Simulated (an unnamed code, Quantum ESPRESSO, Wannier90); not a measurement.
# Ballistic channels from Wannier functions: straight Zr chain, spacing 2.42 Å, part 6 of 6

How many channels does the wire offer, and does a small Wannier basis get them right? The wire: straight Zr chain, spacing 2.42 Å.

Quantum ESPRESSO 7.5 and Wannier90 3.1.0; plane-wave DFT, PBE, GBRV ultrasoft pseudopotentials; cross-check by the unnamed code with PAW datasets.

So far. Step 9 (Wannier functions and transport): Disentanglement stopped at its cap on iterations, so these spreads are not final. Step 9 (Wannier functions and transport): At least 1 of the functions sits far from every atom, off the bonds: the outer window has let in states of the vacuum, so the basis is not the atomic one that was projected.

## (13) The same in the unnamed code

A second code with its own PAW datasets, on the same atoms.

Level of this step: plane-wave DFT, PBE, unnamed-code PAW (unnamed code).

System of this step: straight Zr chain, spacing 2.42 Å, 2 periods. The cell holds 2 atoms: 2 Zr. Its edges and angles: a = 8.000 Å, b = 8.000 Å, c = 4.836 Å, α = 90.0°, β = 90.0°, γ = 90.0°. Vacuum lies along a and b. The structure's axis is c.

File input.yaml:

```yaml
crystal:
  lattice:
    - [8.0, 0.0, 0.0]
    - [0.0, 8.0, 0.0]
    - [0.0, 0.0, 4.836]
  atoms:
    - { symbol: Zr, position: [0.0, 0.0, 0.0] }
    - { symbol: Zr, position: [0.0, 0.0, 0.5] }
kpoints:
  mp_grid: { grid: [1, 1, 14] }
hamiltonian:
  xc: pbe
scf:
  occupations: { method: fermi_dirac, width: 0.05 }
  convergence: { dr2_threshold: 1.0e-08 }
output:
  transmission:
    leads: [[0, 0]]
    e_range: [-4.0, 2.0]
    de: 0.05
    kmesh: [1, 1]
    reduced_basis: true
```

The run is started by

```
$ dft run input.yaml --threads 4 --pin off --max-ram 12288MiB --backend cpu --events-out ev --progress --plain --runs-dir out
```

Numbers of over 12 decimals in the logs are rounded to 6 here.

Log:

```text
Engine: dft, x86_64-unknown-linux-gnu
Pseudopotentials: kind: paw
Pseudopotential: Zr, paw, valence charge 12, recommended cutoff 420 eV (normal), Zr.paw
Functional definition: PBE
  parameter kappa = 0.804
  parameter beta = 0.066725
  exchange = pbe_x(kappa = kappa, mu = beta*pi^2/3)
  correlation = pbe_c(beta = beta)
Crystal: 2 atoms, lattice volume = 309.504 Å³
Basis set: ecut = 420 eV, 6009 PW (Γ)
Bands: 16, of which v1, the nominal top of the filled ones, is band 12 counted from 1 (11 counted from 0)
Symmetry: 32 space group operations
Space group: P4/mmm (ITA 123), of the structure as read, at distance tolerance 6.8e-5 Å
k-points: 8 of 14
Non-local potential: Zr, projectors of the file, l = 0: 3, l = 1: 2, l = 2: 2, l = 3: 2
PAW form: soft (Blöchl's): semilocal exchange-correlation on the pseudo side does not see the compensation charge
PAW one-centre angular grid: Zr, 590 points (default); XC on 64 Gauss nodes
Initial density: superposition of atomic densities (neutral atoms: chi_scale 0, normalization atom), corrected by the library's trained network
Initial wavefunctions: pseudopotential atomic-orbital guess
Functional: x = pbe(κ = 0.804, μ = 0.219515), c = pbe(β = 0.066725)
SCF iter   1: F=—  HF=-8360.137216 eV  |F-HF|=—  |Δ(HF+E_count)|=         —  Δρ=7.97e-3  dr2=2.59e-1  ethr=1.77e-3  ⟨swp⟩=5.5  Hψ=623  notcnv=0
preconditioner: auto → LDOS  [metal: Δε(μ)=0.055 eV  Ē_g=1.790 eV  σ=0.050 eV  W_gap=0.27  n_scr=38 (ndim 8)  ℏωp=6.0 eV  f_vac=0.582  D(μ)=7.78/eV (n_scr^D=46)  β→1.0]
SCF iter   2: F=—  HF=-8360.178212 eV  |F-HF|=—  |Δ(HF+E_count)|=   4.10e-2  Δρ=4.89e-3  dr2=6.89e-2  ethr=1.08e-3  ⟨swp⟩=3.0  Hψ=309  notcnv=0
SCF iter   3: F=—  HF=-8360.156154 eV  |F-HF|=—  |Δ(HF+E_count)|=   2.21e-2  Δρ=9.60e-4  dr2=1.13e-2  ethr=2.87e-4  ⟨swp⟩=2.0  Hψ=250  notcnv=0
SCF iter   4: F=—  HF=-8360.155040 eV  |F-HF|=—  |Δ(HF+E_count)|=   1.11e-3  Δρ=4.52e-4  dr2=3.09e-3  ethr=4.72e-5  ⟨swp⟩=2.0  Hψ=160  notcnv=0
SCF iter   5: F=—  HF=-8360.154436 eV  |F-HF|=—  |Δ(HF+E_count)|=   6.04e-4  Δρ=2.01e-4  dr2=2.11e-4  ethr=1.29e-5  ⟨swp⟩=2.0  Hψ=157  notcnv=0
SCF iter   6: F=—  HF=-8360.154407 eV  |F-HF|=—  |Δ(HF+E_count)|=   2.82e-5  Δρ=5.12e-5  dr2=6.75e-6  ethr=8.80e-7  ⟨swp⟩=3.0  Hψ=239  notcnv=0
SCF iter   7: F=—  HF=-8360.154485 eV  |F-HF|=—  |Δ(HF+E_count)|=   7.80e-5  Δρ=1.39e-5  dr2=1.06e-6  ethr=2.81e-8  ⟨swp⟩=3.0  Hψ=249  notcnv=0
SCF iter   8: F=—  HF=-8360.154486 eV  |F-HF|=—  |Δ(HF+E_count)|=   3.26e-7  Δρ=4.04e-6  dr2=5.33e-8  ethr=4.42e-9  ⟨swp⟩=2.5  Hψ=195  notcnv=0
SCF iter   9: F=-8360.154486 eV  HF=-8360.154486 eV  |F-HF|=1.48e-9  |Δ(HF+E_count)|=   6.45e-8  Δρ=1.11e-6  dr2=4.22e-9  ethr=4.17e-11  ⟨swp⟩=3.2  Hψ=314  notcnv=0
SCF 1 converged in 9 iterations: F = -8360.154486 eV  dr2 = 4.22e-9
  greatest PAW one-centre occupation: 0.996 electrons in one spin orbital (limit 2), on the Zr atom at site 1 (counted from 0), in its partial waves of l = 0
transmission: 6 of 36 steps passed
transmission: 12 of 36 steps passed
[...]
transmission: 36 of 36 steps passed
SCF converged after 9 iterations
Free energy (F): -8360.154486 eV
Harris-Foulkes:  -8360.154486 eV  (|F-HF|=1.48e-9)
Internal energy: -8360.096281 eV  (E = F + TS)
E sigma→0 (E₀):  -8360.125383 eV
Entropy (-TS):   -0.058205 eV (-29.102 meV/atom)
Fermi energy:    -0.866987 eV
--- Per-component energies (eV) ---
  E_band       = -548.845286
  E_kinetic    = 669.540004
  E_local      = -4301.909584  (includes V_loc(G=0)·N_el)
  E_nonlocal   = 169.042255
  E_hartree    = 1727.162839
  E_xc         = -318.620825
  E_vxc        = -375.627790  (∫ρ·V_xc dr)
  E_paw        = -5910.901688  (= ΣΔE_a)
  E_vpaw       = -164.214510  (= ΣTr[D̂ρ^β])
  E_aug_tail   = 0.000053  (compensation charges beyond the density's cutoff)
  E_ewald      = -394.409334
  E_smearing   = -0.058205  (= −TS)
  E_closure    = 0.000000  (closes the sum)
  Σ components = -8360.154486   (vs F -8360.154486, Δ=0.00e0)
--- Band table (eV; the first three rows and the last of 8) ---
  k-point 0: bands = [... 8 lower, -3.1197, -2.8410, -2.8410, -2.2940, -0.9867, -0.8944, 0.6242, 0.6242]
  k-point 1: bands = [... 8 lower, -3.0079, -2.7890, -2.7890, -2.2482, -0.9627, -0.8709, 0.6247, 0.6247]
  k-point 2: bands = [... 8 lower, -2.7026, -2.6344, -2.6344, -2.0882, -0.8912, -0.8008, 0.6178, 0.6178]
  k-point 7: bands = [... 8 lower, -0.9601, -0.9601, -0.6537, -0.6537, -0.6537, -0.6537, 0.1007, 0.1007]
--- Transmission ---
  basis      : 561 plane waves across, 6 finite elements along
  points     : 1, standing for a mesh of 1 x 1
  energies   : 121 from -4.000000 to 2.000000 eV about the Fermi level, 0.050000 eV apart; the leads are filled to 0.000000 eV, and channels, transmission and decay are at 0.000000 eV
  crystal 0  : Zr2, at the sites [0, 0], period 4.8360 Å: whole cells are its period
    offset         : up to 0.0000 Å between an atom of the period and one for which it stands
    channels       : 6.000000e0 a spin
    conductance    : none, the energies end too early or step too widely for 300 K: set another output.transmission.e_range or a lower de, or, where they end at an eighth of basis.ecutwfc, a higher one
```

The job ended after 16 s (4 threads of Intel Xeon at 2.60GHz (Ice Lake), shared host; peak memory 0.73 GiB).

Read from the output:

| Property | Result |
| --- | --- |
| free energy | -8360.1545 eV |
| energy at zero smearing | -8360.1254 eV |
| smearing term TS | 0.05820 eV |
| Fermi energy | -0.8670 eV |
| symmetry operations | 32 |
| lead channels at the Fermi level, one spin | 6 |

Per spin. Table of open channels by energy, zero at the Fermi level:

| energy (eV) | open channels |
| --- | --- |
| -2.400 | 0 |
| -2.200 | 1 |
| -2.000 | 1 |
| -1.800 | 3 |
| -1.600 | 3 |
| -1.400 | 4 |
| -1.200 | 4 |
| -1.000 | 4 |
| -0.800 | 4 |
| -0.600 | 4 |
| -0.400 | 4 |
| -0.200 | 4 |
| 0.000 | 6 |
| 0.200 | 6 |
| 0.400 | 6 |
| 0.600 | 6 |
| 0.800 | 6 |
| 1.000 | 6 |
| 1.200 | 6 |
| 1.400 | 6 |
| 1.600 | 4 |
| 1.800 | 4 |
| 2.000 | 4 |

## (14) By hand

6 channels × 77.48 µS = 465 µS, a two-terminal resistance of 12.906/6 = 2.15 kΩ whatever the wire's length, as long as nothing scatters.

## (15) What came out

```json
{"open channels at the Fermi level, per spin": "6", "total spread": "15.3 Å²", "gauge-invariant spread": "12.8 Å²", "largest band misfit in the frozen window": "0.0504 eV", "channels at the Fermi level by the unnamed code": "6"}
```

**Reading.** The wire offers 6 channels per spin at the Fermi level. Between -4 and 1.5 eV the channel count from Wannier functions equals that from the unnamed code's layer matching at 96 % of the energies; outside the frozen window the Wannier bands are not held to the plane-wave ones. A band edge of the lead lies within 0.06 eV of the Fermi level, so the channel count there hangs on small shifts and on temperature. The interpolated bands miss plane-wave levels by up to 0.05 eV between mesh points, so steps of the conductance can sit that far off. Disentanglement stopped at its cap on iterations, so the spreads are not final; the frozen states are kept all the same. At least one function lies in the vacuum, so the spreads don't describe atomic orbitals, though the frozen bands are still reproduced. The wire is perfect, so the conductance only counts bands: each channel, with its partner of the other spin, carries G₀ = 2e²/h. It was run without spin polarisation, which was not tested.

[Logs are printed without paths, hosts, clocks, repeated set-up lines and the standing remarks that a program may print on its own settings, such as how far it seeks lower states.]

[Hosts, paths, dates, database ids (printed as entryN), source tags and the programs' standing remarks are cut or masked in the printed files.]

[Maps of the electrostatic potential energy from the unnamed code leave out the sawtooth potential of an applied field or a dipole correction, so their vacuum need not be flat; planar profiles and work functions include it.]
